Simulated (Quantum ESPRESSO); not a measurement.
# KTaO3, cubic perovskite type, strained in the (001) plane: a series in biaxial strain in the plane, part 2 of 6

What law, if any, do the results for KTaO3, cubic perovskite type, strained in the (001) plane follow against biaxial strain in the plane?

Quantum ESPRESSO 7.5; plane-wave DFT, PBE, JTH PAW pseudopotentials.

So far. Step 2 (Variable-cell relaxation of the reference):  The last row is no step: it is a fresh SCF in the final cell with a new plane-wave basis, +1 meV from the row before.

## Step 3: Relaxing cell and ions, -4 %

What the set-up leaves free in this member is relaxed.

Contents of m0.relax.in:

```
&control
  prefix = 'm0.relax'
  outdir = './out'
  pseudo_dir = './pseudo'
  nstep = 40
  forc_conv_thr = 0.001
  calculation = 'vc-relax'
/
&system
  ibrav = 0
  nat = 5
  ntyp = 3
  ecutwfc = 56
  ecutrho = 448
  occupations = 'fixed'
/
&electrons
  conv_thr = 1e-10
  mixing_beta = 0.6
  electron_maxstep = 120
/
&ions
/
&cell
  cell_dofree = 'z'
  press_conv_thr = 0.3
/
ATOMIC_SPECIES
  K   39.0983  K.GGA_PBE-JTH.UPF
  O   15.9990  O.GGA_PBE-JTH.UPF
  Ta  180.9479  Ta.GGA_PBE-JTH.UPF
CELL_PARAMETERS angstrom
  3.85887569952000 0.00000000000000 0.00000000000000
  0.00000000000000 3.85887569952000 0.00000000000000
  0.00000000000000 0.00000000000000 4.01966218700000
ATOMIC_POSITIONS crystal
  K   0.000000000000 0.000000000000 0.000000000000
  O   0.500000000000 0.500000000000 0.000000000000
  Ta  0.500000000000 0.500000000000 0.500000000000
  O   0.500000000000 0.000000000000 0.500000000000
  O   0.000000000000 0.500000000000 0.500000000000
K_POINTS automatic
  6 6 6 0 0 0
```

On the command line:

```
$ OMP_NUM_THREADS=1 mpirun -n 4 pw.x -nk 4 -in m0.relax.in > m0.relax.out
```

Output:

```text
[banner, memory and clock lines left out]
Program PWSCF v.7.5 starts
[citation notice left out]

[...]
Message from routine setup:
[...]
bravais-lattice index     =            0
     lattice parameter (alat)  =       7.2922  a.u.
     unit-cell volume          =     403.9315 (a.u.)^3
     number of atoms/cell      =            5
     number of atomic types    =            3
     number of electrons       =        40.00
     number of Kohn-Sham states=           20
     kinetic-energy cutoff     =      56.0000  Ry
     charge density cutoff     =     448.0000  Ry
     scf convergence threshold =      1.0E-10
     mixing beta               =       0.6000
     number of iterations used =            8  plain     mixing
     energy convergence thresh.=      1.0E-04
     force convergence thresh. =      1.0E-03
     press convergence thresh. =      3.0E-01
     Exchange-correlation= SLA PW PBX PBC
                           (   1   4   3   4   0   0   0)
     nstep                     =           40

[...]
PseudoPot. # 1 for K  read from file:
     ./pseudo/K.GGA_PBE-JTH.UPF
     Pseudo is Projector augmented-wave + core cor, Zval =  9.0
     Generated using ATOMPAW code
     Shape of augmentation charge: SINC**2
     Using radial grid of 1013 points,  5 beta functions with:
                l(1) =   0
                l(2) =   0
                l(3) =   1
                l(4) =   1
                l(5) =   2
     Q(r) pseudized with 0 coefficients

     PseudoPot. # 2 for O  read from file:
     ./pseudo/O.GGA_PBE-JTH.UPF
     Pseudo is Projector augmented-wave + core cor, Zval =  6.0
     Generated using ATOMPAW code
     Shape of augmentation charge: SINC**2
     Using radial grid of  943 points,  4 beta functions with:
                l(1) =   0
                l(2) =   0
                l(3) =   1
                l(4) =   1
     Q(r) pseudized with 0 coefficients

     PseudoPot. # 3 for Ta read from file:
     ./pseudo/Ta.GGA_PBE-JTH.UPF
     Pseudo is Projector augmented-wave + core cor, Zval = 13.0
     Generated using ATOMPAW code
     Shape of augmentation charge: SINC**2
     Using radial grid of 1120 points,  6 beta functions with:
                l(1) =   0
                l(2) =   0
                l(3) =   1
                l(4) =   1
                l(5) =   2
                l(6) =   2
     Q(r) pseudized with 0 coefficients

     atomic species   valence    mass     pseudopotential
     K                 9.00    39.09830     K ( 1.00)
     O                 6.00    15.99900     O ( 1.00)
     Ta               13.00   180.94790     Ta( 1.00)

     16 Sym. Ops., with inversion, found

[...]
number of k points=    40
[...]
Dense  grid:    64687 G-vectors     FFT dimensions: (  50,  50,  54)

     Smooth grid:    22865 G-vectors     FFT dimensions: (  36,  36,  40)

     Initial potential from superposition of free atoms

     starting charge      39.9803, renormalised to      40.0000
     Starting wfcs are   55 randomized atomic wfcs
     Checking if some PAW data can be deallocated...

     per-process dynamical memory:    64.1 Mb

     Self-consistent Calculation

     iteration #  1     ecut=    56.00 Ry     beta= 0.60
     Davidson diagonalization with overlap
     ethr =  1.00E-02,  avg # of iterations =  1.1

     total energy              =    -964.85003750 Ry
     estimated scf accuracy    <       1.75454933 Ry

     iteration #  2     ecut=    56.00 Ry     beta= 0.60
[...]
total energy              =    -965.30493080 Ry
     estimated scf accuracy    <       1.91901954 Ry

     iteration #  3     ecut=    56.00 Ry     beta= 0.60
[...]
total energy              =    -965.64912552 Ry
     estimated scf accuracy    <       0.02023621 Ry

     iteration #  4     ecut=    56.00 Ry     beta= 0.60
[...]
total energy              =    -965.66498520 Ry
     estimated scf accuracy    <       0.02353025 Ry

     iteration #  5     ecut=    56.00 Ry     beta= 0.60
[...]
total energy              =    -965.66738782 Ry
     estimated scf accuracy    <       0.00272392 Ry

     iteration #  6     ecut=    56.00 Ry     beta= 0.60
[...]
total energy              =    -965.66761867 Ry
     estimated scf accuracy    <       0.00605046 Ry

[...]
iteration # 14     ecut=    56.00 Ry     beta= 0.60
[...]
total energy              =    -965.66851270 Ry
     estimated scf accuracy    <          2.5E-10 Ry

     iteration # 15     ecut=    56.00 Ry     beta= 0.60
[...]
total energy              =    -965.66851270 Ry
     estimated scf accuracy    <          4.1E-09 Ry

     iteration # 16     ecut=    56.00 Ry     beta= 0.60
[...]
total energy              =    -965.66851270 Ry
     estimated scf accuracy    <          1.1E-09 Ry

     iteration # 17     ecut=    56.00 Ry     beta= 0.60
[...]
End of self-consistent calculation

          k = 0.0000 0.0000 0.0000 (  2867 PWs)   bands (ev):

   -57.7437 -24.3378 -24.3378 -24.2544 -17.7133  -8.2985  -7.7074  -7.2167
    -1.3293  -1.2534  -1.2534   7.0010   7.2206   7.2206   8.2323   8.4689
     8.4689   8.9246   9.0029   9.0029

          k = 0.0000 0.0000 0.1600 (  2890 PWs)   bands (ev):

   -57.7435 -24.3370 -24.3370 -24.2765 -17.7049  -8.2977  -7.7025  -7.0174
    -1.2761  -1.2449  -1.2449   6.4736   7.1907   7.1907   8.1213   8.1364
     8.1621   8.1621   8.8221   8.8221

[...]
highest occupied level (ev):     9.5702

!    total energy              =    -965.66851270 Ry
     total all-electron energy =      -965.668513 Ry
     estimated scf accuracy    <          2.6E-11 Ry

     The total energy is the sum of the following terms:
     one-electron contribution =     -60.73210621 Ry
     hartree contribution      =      57.04545938 Ry
     xc contribution           =     -57.32220051 Ry
     ewald contribution        =    -211.33189964 Ry
     one-center paw contrib.   =    -693.32776572 Ry

     convergence has been achieved in  17 iterations

     Forces acting on atoms (cartesian axes, Ry/au):

     atom    1 type  1   force =     0.00000000    0.00000000    0.00000000
     atom    2 type  2   force =     0.00000000    0.00000000    0.00000000
     atom    3 type  3   force =     0.00000000    0.00000000    0.00000000
     atom    4 type  2   force =     0.00000000    0.00000000    0.00000000
     atom    5 type  2   force =     0.00000000    0.00000000    0.00000000

     Total force =     0.000000     Total SCF correction =     0.000000

     Computing stress (Cartesian axis) and pressure

          total   stress  (Ry/bohr**3)                   (kbar)     P=      192.71
   0.00172707   0.00000000   0.00000000          254.06        0.00        0.00
   0.00000000   0.00172707   0.00000000            0.00      254.06        0.00
   0.00000000   0.00000000   0.00047585            0.00        0.00       70.00

     BFGS Geometry Optimization
     Energy error            =      2.3E-03 Ry
     Gradient error          =      0.0E+00 Ry/Bohr
     Cell gradient error     =      7.0E+01 kbar

     number of scf cycles    =   1
     number of bfgs steps    =   0

     enthalpy           new  =    -965.6685126962 Ry

     new trust radius        =       0.0478183252 bohr
     new conv_thr            =            1.0E-10 Ry

     new unit-cell volume =    408.73679 a.u.^3 (    60.56854 Ang^3 )
     density =      7.34864 g/cm^3

CELL_PARAMETERS (angstrom)
   3.858875700   0.000000000   0.000000000
   0.000000000   3.858875700   0.000000000
   0.000000000   0.000000000   4.067481139

ATOMIC_POSITIONS (crystal)
K                0.0000000000        0.0000000000        0.0000000000
O                0.5000000000        0.5000000000        0.0000000000
Ta               0.5000000000        0.5000000000        0.5000000000
O                0.5000000000        0.0000000000        0.5000000000
O                0.0000000000        0.5000000000        0.5000000000

[...]
NEW-OLD atomic charge density approx. for the potential
     New effective cutoffs (rho, wfc):  447.30   55.98

     per-process dynamical memory:    96.5 Mb

[...]
!    total energy              =    -965.66991476 Ry
[...]
Total force =     0.000000     Total SCF correction =     0.000000
[...]
number of bfgs steps    =   1
[...]
new trust radius        =       0.0152319760 bohr
[...]
!    total energy              =    -965.67001006 Ry
[...]
Total force =     0.000000     Total SCF correction =     0.000000
[...]
number of bfgs steps    =   2
[...]
new trust radius        =       0.0013092982 bohr
[...]
!    total energy              =    -965.67001068 Ry
[...]
Total force =     0.000000     Total SCF correction =     0.000000
[...]
Self-consistent Calculation

     iteration #  1     ecut=    56.00 Ry     beta= 0.60
     Davidson diagonalization with overlap
     ethr =  1.00E-06,  avg # of iterations = 10.4

     total energy              =    -964.93660865 Ry
     estimated scf accuracy    <       1.65954758 Ry

[...]
iteration # 22     ecut=    56.00 Ry     beta= 0.60
[...]
End of self-consistent calculation

          k = 0.0000 0.0000 0.0000 (  2939 PWs)   bands (ev):

   -58.0664 -24.6453 -24.6453 -24.5429 -17.9465  -8.5377  -7.9641  -7.2638
    -1.5751  -1.4734  -1.4734   6.7123   6.9854   6.9854   7.9671   8.2796
     8.2796   8.6826   8.8009   8.8009

          k = 0.0000 0.0000 0.1575 (  2935 PWs)   bands (ev):

   -58.0663 -24.6447 -24.6447 -24.5606 -17.9394  -8.5439  -7.9600  -7.0831
    -1.5236  -1.4661  -1.4661   6.2507   6.9624   6.9624   7.8686   7.8969
     8.0388   8.0388   8.5813   8.5813

[...]
highest occupied level (ev):     9.3552

!    total energy              =    -965.67022807 Ry
     total all-electron energy =      -965.670228 Ry
     estimated scf accuracy    <          9.7E-13 Ry

     The total energy is the sum of the following terms:
     one-electron contribution =     -62.50424562 Ry
     hartree contribution      =      57.55902593 Ry
     xc contribution           =     -57.26928524 Ry
     ewald contribution        =    -210.12977033 Ry
     one-center paw contrib.   =    -693.32595281 Ry

     convergence has been achieved in  22 iterations

     Forces acting on atoms (cartesian axes, Ry/au):

     atom    1 type  1   force =     0.00000000    0.00000000    0.00000000
     atom    2 type  2   force =     0.00000000    0.00000000    0.00000000
     atom    3 type  3   force =     0.00000000    0.00000000    0.00000000
     atom    4 type  2   force =     0.00000000    0.00000000    0.00000000
     atom    5 type  2   force =     0.00000000    0.00000000    0.00000000

     Total force =     0.000000     Total SCF correction =     0.000000

     Computing stress (Cartesian axis) and pressure

          total   stress  (Ry/bohr**3)                   (kbar)     P=      157.59
   0.00160665   0.00000000   0.00000000          236.35        0.00        0.00
   0.00000000   0.00160665   0.00000000            0.00      236.35        0.00
   0.00000000   0.00000000   0.00000045            0.00        0.00        0.07

[...]
```

Run time: 79 s. Hardware: 4 MPI ranks of Intel Xeon Platinum 8559C (Emerald Rapids), shared host; peak memory 0.67 GiB; 5.3 min of CPU time.

Step by step:

```tsv
step	energy less that of the first step (eV)	largest force (eV/Å)	volume (Å³)
1	0.0000	0.0000	59.86
2	-0.0191	0.0000	60.57
3	-0.0204	0.0000	60.80
4	-0.0204	0.0000	60.82
5	-0.0233	0.0000	60.82
```

```tsv
conventional cell, symmetrised	before	after	change
a (Å)	3.859	3.859	+0.0 %
b (Å)	3.859	3.859	+0.0 %
c (Å)	4.020	4.084	+1.6 %
volume (Å³/atom)	11.97	12.16	+1.6 %
```

The relaxed structure:

```cif
data_structure
_symmetry_space_group_name_H-M 'P 1'
_symmetry_Int_Tables_number 1
_cell_length_a 3.8589
_cell_length_b 3.8589
_cell_length_c 4.0841
_cell_angle_alpha 90.000
_cell_angle_beta 90.000
_cell_angle_gamma 90.000
_cell_volume 60.82
loop_
_atom_site_label
_atom_site_type_symbol
_atom_site_fract_x
_atom_site_fract_y
_atom_site_fract_z
_atom_site_occupancy
K1 K 0.00000 0.00000 0.00000 1
O2 O 0.50000 0.50000 0.00000 1
Ta3 Ta 0.50000 0.50000 0.50000 1
O4 O 0.50000 0.00000 0.50000 1
O5 O 0.00000 0.50000 0.50000 1
```

 The last row is no step: it is a fresh SCF in the final cell with a new plane-wave basis, -3 meV from the row before.

Numbers from this step:

```
free energy                    : -13138.6128 eV
valence top, on the run's zero : 9.355 eV
```

## Step 4: Self-consistent run, -4 %

The self-consistent run of this member.

Contents of m0.scf.in:

```
&control
  prefix = 'm0.scf'
  outdir = './out'
  pseudo_dir = './pseudo'
  calculation = 'scf'
  tprnfor = .true.
/
&system
  ibrav = 0
  nat = 5
  ntyp = 3
  ecutwfc = 45
  ecutrho = 360
  occupations = 'fixed'
  nbnd = 24
/
&electrons
  conv_thr = 1e-09
  mixing_beta = 0.6
  electron_maxstep = 120
/
ATOMIC_SPECIES
  K   39.0983  K.GGA_PBE-JTH.UPF
  O   15.9990  O.GGA_PBE-JTH.UPF
  Ta  180.9479  Ta.GGA_PBE-JTH.UPF
CELL_PARAMETERS angstrom
  3.85887570000000 0.00000000000000 0.00000000000000
  0.00000000000000 3.85887570000000 0.00000000000000
  0.00000000000000 0.00000000000000 4.08412320900000
ATOMIC_POSITIONS crystal
  K   0.000000000000 0.000000000000 0.000000000000
  O   0.500000000000 0.500000000000 0.000000000000
  Ta  0.500000000000 0.500000000000 0.500000000000
  O   0.500000000000 0.000000000000 0.500000000000
  O   0.000000000000 0.500000000000 0.500000000000
K_POINTS automatic
  6 6 6 0 0 0
```

On the command line:

```
$ OMP_NUM_THREADS=1 mpirun -n 4 pw.x -nk 4 -in m0.scf.in > m0.scf.out
```

Output:

```text
[banner, memory and clock lines left out]
Program PWSCF v.7.5 starts
[citation notice left out]

[...]
Message from routine setup:
[...]
bravais-lattice index     =            0
     lattice parameter (alat)  =       7.2922  a.u.
     unit-cell volume          =     410.4091 (a.u.)^3
     number of atoms/cell      =            5
     number of atomic types    =            3
     number of electrons       =        40.00
     number of Kohn-Sham states=           24
     kinetic-energy cutoff     =      45.0000  Ry
     charge density cutoff     =     360.0000  Ry
     scf convergence threshold =      1.0E-09
     mixing beta               =       0.6000
     number of iterations used =            8  plain     mixing
     Exchange-correlation= SLA PW PBX PBC
                           (   1   4   3   4   0   0   0)

[...]
PseudoPot. # 1 for K  read from file:
     ./pseudo/K.GGA_PBE-JTH.UPF
     Pseudo is Projector augmented-wave + core cor, Zval =  9.0
     Generated using ATOMPAW code
     Shape of augmentation charge: SINC**2
     Using radial grid of 1013 points,  5 beta functions with:
                l(1) =   0
                l(2) =   0
                l(3) =   1
                l(4) =   1
                l(5) =   2
     Q(r) pseudized with 0 coefficients

     PseudoPot. # 2 for O  read from file:
     ./pseudo/O.GGA_PBE-JTH.UPF
     Pseudo is Projector augmented-wave + core cor, Zval =  6.0
     Generated using ATOMPAW code
     Shape of augmentation charge: SINC**2
     Using radial grid of  943 points,  4 beta functions with:
                l(1) =   0
                l(2) =   0
                l(3) =   1
                l(4) =   1
     Q(r) pseudized with 0 coefficients

     PseudoPot. # 3 for Ta read from file:
     ./pseudo/Ta.GGA_PBE-JTH.UPF
     Pseudo is Projector augmented-wave + core cor, Zval = 13.0
     Generated using ATOMPAW code
     Shape of augmentation charge: SINC**2
     Using radial grid of 1120 points,  6 beta functions with:
                l(1) =   0
                l(2) =   0
                l(3) =   1
                l(4) =   1
                l(5) =   2
                l(6) =   2
     Q(r) pseudized with 0 coefficients

     atomic species   valence    mass     pseudopotential
     K                 9.00    39.09830     K ( 1.00)
     O                 6.00    15.99900     O ( 1.00)
     Ta               13.00   180.94790     Ta( 1.00)

     16 Sym. Ops., with inversion, found

[...]
number of k points=    40
[...]
Dense  grid:    47283 G-vectors     FFT dimensions: (  45,  45,  48)

     Smooth grid:    16825 G-vectors     FFT dimensions: (  32,  32,  36)

     Check: negative core charge=   -0.000003

     Initial potential from superposition of free atoms

     starting charge      39.9803, renormalised to      40.0000
     Starting wfcs are   55 randomized atomic wfcs
     Checking if some PAW data can be deallocated...

     per-process dynamical memory:    46.4 Mb

     Self-consistent Calculation

     iteration #  1     ecut=    45.00 Ry     beta= 0.60
     Davidson diagonalization with overlap
     ethr =  1.00E-02,  avg # of iterations =  2.3

     total energy              =    -964.85104750 Ry
     estimated scf accuracy    <       1.75366217 Ry

     iteration #  2     ecut=    45.00 Ry     beta= 0.60
[...]
total energy              =    -965.11270889 Ry
     estimated scf accuracy    <       2.57032134 Ry

     iteration #  3     ecut=    45.00 Ry     beta= 0.60
[...]
total energy              =    -965.66214893 Ry
     estimated scf accuracy    <       0.05482662 Ry

     iteration #  4     ecut=    45.00 Ry     beta= 0.60
[...]
total energy              =    -965.66436070 Ry
     estimated scf accuracy    <       0.02432818 Ry

     iteration #  5     ecut=    45.00 Ry     beta= 0.60
[...]
total energy              =    -965.66466027 Ry
     estimated scf accuracy    <       0.00556242 Ry

     iteration #  6     ecut=    45.00 Ry     beta= 0.60
[...]
total energy              =    -965.66628444 Ry
     estimated scf accuracy    <       0.00251166 Ry

[...]
iteration #  9     ecut=    45.00 Ry     beta= 0.60
[...]
total energy              =    -965.66628434 Ry
     estimated scf accuracy    <       0.00000264 Ry

     iteration # 10     ecut=    45.00 Ry     beta= 0.60
[...]
total energy              =    -965.66628408 Ry
     estimated scf accuracy    <       0.00000823 Ry

     iteration # 11     ecut=    45.00 Ry     beta= 0.60
[...]
total energy              =    -965.66628519 Ry
     estimated scf accuracy    <       0.00000014 Ry

     iteration # 12     ecut=    45.00 Ry     beta= 0.60
[...]
End of self-consistent calculation

          k = 0.0000 0.0000 0.0000 (  2073 PWs)   bands (ev):

   -58.0654 -24.6440 -24.6440 -24.5413 -17.9455  -8.5395  -7.9660  -7.2657
    -1.5731  -1.4714  -1.4714   6.7129   6.9865   6.9865   7.9680   8.2803
     8.2803   8.6837   8.8020   8.8020  11.5589  11.5589  11.6394  15.6200

          k = 0.0000 0.0000 0.1575 (  2089 PWs)   bands (ev):

   -58.0652 -24.6434 -24.6434 -24.5591 -17.9384  -8.5457  -7.9619  -7.0850
    -1.5217  -1.4641  -1.4641   6.2512   6.9635   6.9635   7.8694   7.8976
     8.0396   8.0396   8.5823   8.5823  11.6702  12.2785  12.2785  16.6847

[...]
highest occupied, lowest unoccupied level (ev):     9.3560   11.5589

!    total energy              =    -965.66628524 Ry
     total all-electron energy =      -965.666285 Ry
     estimated scf accuracy    <          5.4E-10 Ry

     The total energy is the sum of the following terms:
     one-electron contribution =     -62.49974214 Ry
     hartree contribution      =      57.55751192 Ry
     xc contribution           =     -57.26776796 Ry
     ewald contribution        =    -210.12977030 Ry
     one-center paw contrib.   =    -693.32651676 Ry

     convergence has been achieved in  12 iterations

     Forces acting on atoms (cartesian axes, Ry/au):

     atom    1 type  1   force =     0.00000000    0.00000000    0.00000000
     atom    2 type  2   force =     0.00000000    0.00000000    0.00000000
     atom    3 type  3   force =     0.00000000    0.00000000    0.00000000
     atom    4 type  2   force =     0.00000000    0.00000000    0.00000000
     atom    5 type  2   force =     0.00000000    0.00000000    0.00000000

     Total force =     0.000000     Total SCF correction =     0.000000

[...]
```

The job ended after 11 s (4 MPI ranks; peak memory 0.47 GiB; 44 s of CPU time).

Numbers from this step:

* free energy: -13138.5591 eV
* valence top, on the run's zero: 9.356 eV
* conduction bottom, on the run's zero: 11.56 eV
* gap by band count: 2.203 eV

(Continued in part 3 of 6.)

[Logs are printed without paths, hosts, clocks, repeated set-up lines and the standing remarks that a program may print on its own settings, such as how far it seeks lower states.]

[Hosts, paths, dates, database ids (printed as entryN), source tags and the programs' standing remarks are cut or masked in the printed files.]

[Maps of the electrostatic potential energy from the unnamed code leave out the sawtooth potential of an applied field or a dipole correction, so their vacuum need not be flat; planar profiles and work functions include it.]
